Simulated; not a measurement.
# One crystal, many levels of theory: SnGeH2 (chair-type functionalised monolayer)

What gap does each level of theory give for SnGeH2 (chair-type functionalised monolayer), and in what time?

Program: an electronic-structure code. Level of theory: density functionals, hybrids and G0W0, plane waves, PAW. Results are calculated unless marked as measured.

Most raw output is cut from this account.

In doubt: masses and optical values from hybrid runs of this build are listed as unsure, which bears on the screening that GW takes from such a start.

## 1. The starting structure

The cell holds 4 atoms: 1 Ge, 1 Sn and 2 H. Its edges and angles: a = 4.397 Å, b = 4.397 Å, c = 31.300 Å, α = 90.0°, β = 90.0°, γ = 120.0°. Vacuum lies along c.

As a file:

```cif
data_structure
_symmetry_space_group_name_H-M 'P 1'
_symmetry_Int_Tables_number 1
_cell_length_a 4.3971
_cell_length_b 4.3971
_cell_length_c 31.3000
_cell_angle_alpha 90.000
_cell_angle_beta 90.000
_cell_angle_gamma 120.000
_cell_volume 524.09
loop_
_atom_site_label
_atom_site_type_symbol
_atom_site_fract_x
_atom_site_fract_y
_atom_site_fract_z
_atom_site_occupancy
Ge1 Ge 0.33333 0.66667 0.51531 1
Sn2 Sn 0.66667 0.33333 0.49049 1
H3 H 0.33333 0.66667 0.56497 1
H4 H 0.66667 0.33333 0.43503 1
```

The structure was relaxed with PBE. The runs that relaxed it are not among those shown. The Coulomb interaction is cut off across the vacuum.

The logs state that the PAW files were generated under PBE.

## 2. PBE on the 6×6×1 mesh

Levels along a band path and on the mesh show where this functional puts the band edges.

This step: DFT, PBE, plane waves, PAW; PAW set soft_1.

input.yaml

```yaml
crystal:
  lattice:
    - [4.397073052, 0.0, 0.0]
    - [-2.198536526, 3.8079769653, 0.0]
    - [0.0, 0.0, 31.3]
  atoms:
    - { symbol: Ge, position: [0.3333333333, 0.6666666667, 0.5153142298] }
    - { symbol: Sn, position: [0.6666666667, 0.3333333333, 0.4904890664] }
    - { symbol: H, position: [0.3333333333, 0.6666666667, 0.5649653993] }
    - { symbol: H, position: [0.6666666667, 0.3333333333, 0.4350346007] }
  periodic: [true, true, false]
kpoints:
  mp_grid: { grid: [6, 6, 1] }
  band_path:
    path:
      - [0, 0, 0]
      - [0.5, 0, 0]
      - [0.3333333333333, 0.3333333333333, 0]
      - [0, 0, 0]
    npoints: 10
hamiltonian:
  xc: pbe
  pseudopotentials: { kind: paw, paw: { folder: soft_1 } }
scf:
  occupations: { method: fermi_dirac, width: 0.02 }
  n_extra_bands: 5
output:
  eigenvalues: true
  forces: true
  stress: true
  write_density: true
  write_potential: true
  elf: true
  volumetric_format: npy
```

The run is started by

```sh
$ dft run input.yaml --threads 8 --pin off --max-ram 17510MiB --backend cpu --events-out ev --progress --plain --runs-dir out
```

It took 2.3 s on 8 threads of INTEL XEON PLATINUM 8581C at 2.10GHz (Emerald Rapids), shared host; peak memory 0.96 GiB; 15 s of CPU time.

This step gave:

| Item | Value |
| --- | --- |
| filled bands | 15 |
| gap | 0.6089 eV |
| valence top at | Γ |
| conduction bottom at | Γ |
| least direct gap | 0.6089 eV |
| cell height | 31.30 Å |
| thickness between outer atoms | 4.067 Å |
| ionisation potential (top face) | 4.874 eV |
| electron affinity (top face) | 4.265 eV |

Over mesh and path the gap is 0.609 eV, direct, at k = Γ. The program's warnings for this run: xc potential rough in thin density.

## 3. PBE+SOC on the 6×6×1 mesh

This run has two-component orbitals with spin-orbit coupling.

This step: DFT, PBE with spin-orbit coupling, plane waves, PAW; PAW set soft_1.

input.yaml, as its differences from that of step 2:

```diff
@@ -22,6 +22,9 @@
   xc: pbe
-  pseudopotentials: { kind: paw, paw: { folder: soft_1 } }
+  pseudopotentials: { kind: paw_fr, paw: { folder: soft_1 } }
 scf:
   occupations: { method: fermi_dirac, width: 0.02 }
-  n_extra_bands: 5
+  n_extra_bands: 10
+magnetization:
+  noncollinear: true
+  spin_orbit: true
 output:
```

The job ended after 12 s (8 threads; peak memory 2.4 GiB; 87 s of CPU time).

This step gave:

```yaml
filled_bands: 30
gap: 0.4709 eV
valence_top_at: Γ
conduction_bottom_at: Γ
least_direct_gap: 0.4709 eV
cell_height: 31.30 Å
thickness_between_outer_atoms: 4.067 Å
ionisation_potential_top_face: 4.731 eV
electron_affinity_top_face: 4.260 eV
```

Over mesh and path the gap is 0.471 eV, direct, at k = Γ. PBE+SOC against PBE: 0.471 − 0.609 = −0.138 eV, with the same mesh, set of files (read in its fully relativistic form for the spin-orbit run) and cutoff, and both edges at the same k points. The program's warnings for this run: xc potential rough in thin density.

## 4. r2SCAN on the 6×6×1 mesh

r2SCAN is a meta-GGA: it depends on the kinetic-energy density as well as on the density and its gradient.

This step: DFT, r2SCAN, plane waves, PAW; PAW set soft_1.

input.yaml, the sections that differ from step 3:

```yaml
kpoints:
  mp_grid: { grid: [6, 6, 1] }
  band_path:
    path: [[0.0, 0.0, 0.0], [0.5, 0.0, 0.0], [0.3333333333, 0.3333333333, 0.0]]
    npoints: 1
hamiltonian:
  xc: r2scan
  pseudopotentials: { kind: paw, paw: { folder: soft_1 } }
scf:
  occupations: { method: fixed }
  n_extra_bands: 5
# crystal, output: as in step 3
# magnetization: removed
```

Run time: 3.8 s. Hardware: 8 threads; peak memory 1.9 GiB; 25 s of CPU time.

Numbers from this step:

- gap: 0.8811 eV
- valence top at: Γ
- conduction bottom at: Γ
- least direct gap: 0.8811 eV
- ionisation potential (top face): 5.043 eV
- electron affinity (top face): 4.162 eV

Over mesh and listed points the gap is 0.881 eV, direct, at k = Γ. r2SCAN against PBE: 0.881 − 0.609 = +0.272 eV. The runs also differ in plane-wave cutoff (420 eV and 500 eV), so how much of this comes from the functional alone is not known. The program's warnings for this run: xc potential rough in thin density.

## 5. HSE06 on the 3×3×1 mesh

HSE06 mixes in a quarter of exact exchange at short range.

This step: DFT, HSE06, plane waves, PAW; PAW set soft_1.

input.yaml, as its differences from that of step 4:

```diff
@@ -12,3 +12,3 @@
 kpoints:
-  mp_grid: { grid: [6, 6, 1] }
+  mp_grid: { grid: [3, 3, 1] }
   band_path:
@@ -17,3 +17,3 @@
 hamiltonian:
-  xc: r2scan
+  xc: hse06
   pseudopotentials: { kind: paw, paw: { folder: soft_1 } }
@@ -22,9 +22,4 @@
   n_extra_bands: 5
+  convergence: { dr2_threshold: 1.0e-10 }
 output:
   eigenvalues: true
-  forces: true
-  stress: true
-  write_density: true
-  write_potential: true
-  elf: true
-  volumetric_format: npy
```

Run time: 13 s. Hardware: 8 threads; peak memory 1.4 GiB.

Numbers from this step:

```yaml
gap: 1.351 eV
valence_top_at: Γ
conduction_bottom_at: Γ
least_direct_gap: 1.351 eV
ionisation_potential_top_face: 5.217 eV
electron_affinity_top_face: 3.866 eV
exact_exchange_fraction: 0.25
```

Over mesh and listed points the gap is 1.351 eV, direct, at k = Γ. HSE06 against PBE: 1.351 − 0.609 = +0.742 eV. The runs also differ in mesh (6×6×1 and 3×3×1), so how much of this comes from the functional alone is not known.

## 6. PBE0 on the 3×3×1 mesh

PBE0 mixes in a quarter of exact exchange at all distances.

This step: DFT, PBE0, plane waves, PAW; PAW set soft_1.

input.yaml, as its differences from that of step 5:

```diff
@@ -17,3 +17,3 @@
 hamiltonian:
-  xc: hse06
+  xc: pbe0
   pseudopotentials: { kind: paw, paw: { folder: soft_1 } }
@@ -22,3 +22,2 @@
   n_extra_bands: 5
-  convergence: { dr2_threshold: 1.0e-10 }
 output:
```

Run time: 13 s. Hardware: 8 threads; peak memory 1.3 GiB.

Numbers from this step:

```
gap                             : 2.046 eV
valence top at                  : Γ
conduction bottom at            : Γ
least direct gap                : 2.046 eV
ionisation potential (top face) : 5.573 eV
electron affinity (top face)    : 3.527 eV
exact-exchange fraction         : 0.25
```

Over mesh and listed points the gap is 2.046 eV, direct, at k = Γ. PBE0 against HSE06: 2.046 − 1.351 = +0.695 eV, with the same mesh, files and cutoff, and both edges at the same k points.

## 7. G0W0@PBE, 6×6×1 mesh, 1016 empty bands, screening to 90 eV, PAW set soft_1 files

G0W0 replaces the xc potential by a self-energy built once from the orbitals of the start. Levels are corrected in the window of bands that the input names, at points of the mesh.

This step: G0W0 on PBE, plane waves, PAW; PAW set soft_1.

input.yaml, as its differences from that of step 6:

```diff
@@ -12,8 +12,5 @@
 kpoints:
-  mp_grid: { grid: [3, 3, 1] }
-  band_path:
-    path: [[0.0, 0.0, 0.0], [0.5, 0.0, 0.0], [0.3333333333, 0.3333333333, 0.0]]
-    npoints: 1
+  mp_grid: { grid: [6, 6, 1] }
 hamiltonian:
-  xc: pbe0
+  xc: pbe
   pseudopotentials: { kind: paw, paw: { folder: soft_1 } }
@@ -21,4 +18,8 @@
   occupations: { method: fixed }
-  n_extra_bands: 5
-output:
-  eigenvalues: true
+  convergence: { dr2_threshold: 1.0e-10 }
+gw:
+  n_empty_bands: 1016
+  ecut_chi: 90.0
+  qp_bands: [v2, c2]
+  qp_kpoints: band_edges
+  screening: { model: contour_deformation }
```

Run time: 7 min. Hardware: 8 threads; peak memory 15 GiB; 50 min of CPU time.

This step gave:

```yaml
bands_summed: 1031
plane_waves_in_the_screening_matrix: 1015
g0w0_gap_over_the_corrected_points: 1.189 eV
k_of_the_valence_top: 0, 0, 0
k_of_the_conduction_bottom: 0, 0, 0
starting_gap_on_the_mesh: 0.6089 eV
z_at_the_valence_top: 0.6281
z_at_the_conduction_bottom: 0.6390
least_direct_g0w0_gap_over_the_corrected_points: 1.189 eV
```

Over 5 of 7 irreducible mesh points the G0W0 gap is 1.189 eV, direct, at k = Γ. The PBE gap of this run on the mesh is 0.609 eV. The two states that bound the G0W0 gap lie that far apart at the start, so the correction of the gap is 1.189 − 0.609 = +0.580 eV. The program marks 3 of the 20 corrected levels as in doubt (energies apart, Σc rises, Z under floor), neither edge state among them.

## 8. G0W0@HSE06, 6×6×1 mesh, 472 empty bands, screening to 54 eV, PAW set soft_1 files

This step: G0W0 on HSE06, plane waves, PAW; PAW set soft_1.

input.yaml, as its differences from that of step 7:

```diff
@@ -14,3 +14,3 @@
 hamiltonian:
-  xc: pbe
+  xc: hse06
   pseudopotentials: { kind: paw, paw: { folder: soft_1 } }
@@ -18,6 +18,5 @@
   occupations: { method: fixed }
-  convergence: { dr2_threshold: 1.0e-10 }
 gw:
-  n_empty_bands: 1016
-  ecut_chi: 90.0
+  n_empty_bands: 472
+  ecut_chi: 54.0
   qp_bands: [v2, c2]
```

Elapsed: 4.1 min, on 8 threads; peak memory 4.2 GiB.

This step gave:

```yaml
bands_summed: 487
plane_waves_in_the_screening_matrix: 499
g0w0_gap_over_the_corrected_points: 1.895 eV
k_of_the_valence_top: 0, 0, 0
k_of_the_conduction_bottom: 0, 0, 0
starting_gap_on_the_mesh: 1.232 eV
z_at_the_valence_top: 0.7157
z_at_the_conduction_bottom: 0.7272
least_direct_g0w0_gap_over_the_corrected_points: 1.895 eV
```

Over 5 of 7 irreducible mesh points the G0W0 gap is 1.895 eV, direct, at k = Γ. The HSE06 gap of this run on the mesh is 1.232 eV. The two states that bound the G0W0 gap lie that far apart at the start, so the correction of the gap is 1.895 − 1.232 = +0.663 eV. G0W0@HSE06 against G0W0@PBE with 487 bands (a further run, in the table below): 1.895 − 1.202 = +0.693 eV, with the same mesh, files and cutoffs, and both edges at the same k points.

## 9. Gap and time by level

Each gap is the least one over the points named; times are wall times on shared hosts, not benchmarks. A G0W0 time includes the run's own self-consistent start. Runs with listed points see these and the mesh alone, so an edge that moves elsewhere is missed. Rows marked * are further runs, not shown as steps, whose inputs differ from the G0W0 step on the same start in the columns given; solver thresholds can differ too. Rows marked ? have an edge level that the program doubts.

| level | mesh | files, cutoff | bands summed, screening | points | gap (eV) | valence top | conduction bottom | least direct gap (eV) | time |
| --- | --- | --- | --- | --- | --- | --- | --- | --- | --- |
| PBE | 6×6×1 | soft_1 PAW, 420 eV | - | mesh and path | 0.609 | Γ | Γ | 0.609 | 2.3 s |
| PBE+SOC | 6×6×1 | soft_1 PAW, 420 eV | - | mesh and path | 0.471 | Γ | Γ | 0.471 | 12 s |
| r2SCAN | 6×6×1 | soft_1 PAW, 500 eV | - | mesh and listed points | 0.881 | Γ | Γ | 0.881 | 3.8 s |
| HSE06 | 3×3×1 | soft_1 PAW, 420 eV | - | mesh and listed points | 1.351 | Γ | Γ | 1.351 | 13 s |
| PBE0 | 3×3×1 | soft_1 PAW, 420 eV | - | mesh and listed points | 2.046 | Γ | Γ | 2.046 | 13 s |
| G0W0@PBE*? | 6×6×1 | soft_1 PAW, 420 eV | 181, 27 eV | 5 of 7 irreducible mesh points | 1.068 | Γ | Γ | 1.068 | 16 s |
| G0W0@PBE* | 6×6×1 | soft_1 PAW, 420 eV | 487, 54 eV | 5 of 7 irreducible mesh points | 1.202 | Γ | Γ | 1.202 | 80 s |
| G0W0@PBE | 6×6×1 | soft_1 PAW, 420 eV | 1031, 90 eV | 5 of 7 irreducible mesh points | 1.189 | Γ | Γ | 1.189 | 7 min |
| G0W0@PBE* | 3×3×1 | soft_1 PAW, 420 eV | 487, 54 eV | 2 of 3 irreducible mesh points | 1.032 | Γ | Γ | 1.032 | 23 s |
| G0W0@HSE06 | 6×6×1 | soft_1 PAW, 420 eV | 487, 54 eV | 5 of 7 irreducible mesh points | 1.895 | Γ | Γ | 1.895 | 4.1 min |

## 10. Summary of results

```yaml
pbe_over_mesh_and_path: 0.609 eV
pbe_soc_over_mesh_and_path: 0.471 eV
r2scan_over_mesh_and_listed_points: 0.881 eV
hse06_over_mesh_and_listed_points: 1.351 eV
pbe0_over_mesh_and_listed_points: 2.046 eV
g0w0_pbe_1031_bands_6x6x1_over_5_of_7_irreducible_mesh_points: 1.189 eV
g0w0_hse06_over_5_of_7_irreducible_mesh_points: 1.895 eV
known_limits: finite bands, screening cutoff and k mesh; no spin-orbit coupling in G0W0; screening cutoff under 40 eV in some runs
```

In words: The rows run from 0.471 eV (PBE+SOC) to 2.046 eV (PBE0). They differ in mesh, plane-wave cutoff, bands and screening cutoff of G0W0 and the points over which the gap was sought as well as in level, so only pairs that share these are like for like. PBE+SOC against PBE: 0.471 − 0.609 = −0.138 eV, with the same mesh, set of files (read in its fully relativistic form for the spin-orbit run) and cutoff, and both edges at the same k points. PBE0 against HSE06: 2.046 − 1.351 = +0.695 eV, with the same mesh, files and cutoff, and both edges at the same k points. G0W0@HSE06 against G0W0@PBE with 487 bands: 1.895 − 1.202 = +0.693 eV, with the same mesh, files and cutoffs, and both edges at the same k points. G0W0@PBE (1031 bands, 6×6×1) moves the gap of its own start on the mesh by 1.189 − 0.609 = +0.580 eV, between the same two levels. Both edges that PBE shows over mesh and path lie at k points where levels were corrected. Levels at other points were not corrected, so a lower G0W0 gap elsewhere in the zone is not ruled out. G0W0@HSE06 moves the gap of its own start on the mesh by 1.895 − 1.232 = +0.663 eV, between the same two levels. Both edges that HSE06 shows over mesh and listed points lie at k points where levels were corrected. Levels at other points were not corrected, so a lower G0W0 gap elsewhere in the zone is not ruled out. What spin-orbit coupling does to the G0W0 levels was not computed, so no sum with the G0W0 gap is formed. For G0W0@PBE: from 181 bands and 27 eV to 1031 bands and 90 eV the gap moves by 1.189 − 1.068 = +0.121 eV (rung by rung 1.068, 1.202, 1.189 eV); bands and screening cutoff rise together, so their parts are not told apart. An edge row is in doubt in the run with 181 bands, so no limit is drawn and it is not known. The other G0W0 rows are shown at one basis each (487 bands), so their distance from the limit is not known here. With the 3×3×1 mesh in place of the 6×6×1 mesh and all else as in the G0W0@PBE row with 487 bands, the gap differs by 1.032 − 1.202 = −0.170 eV, and that of the start by 0.582 − 0.609 = −0.027 eV. For G0W0@PBE (1031 bands, 6×6×1): the program marks 3 of the 20 corrected levels as in doubt (energies apart, Σc rises, Z under floor), neither edge state among them. The G0W0 runs are scalar-relativistic. G0W0 is shown with one set of atomic data (soft_1 PAW), so the error from the files is not known here. A screening cutoff under 40 eV is crude: G0W0@PBE with 181 bands at 27 eV. Failed or unusable runs of this series, left out of the table: G0W0@PBE (6×6×1 mesh, soft_1 PAW files, 420 eV, 1866 empty bands) reached its time limit after 25 min.

[Paths, hosts, dates, memory and timing lines, banners, echoed tables and standing remarks are left out of the program output.]

[Logs are printed without paths, hosts, clocks, repeated set-up lines and the standing remarks that a program may print on its own settings, such as how far it seeks lower states.]

[Runs of the session that timed out or met a known fault of the program may be left out.]

[Cells called generated may have been cut or substituted from an entry of the Crystallography Open Database or the Materials Project.]

[Hosts, paths, dates, database ids (printed as entryN), source tags and the programs' standing remarks are cut or masked in the printed files.]
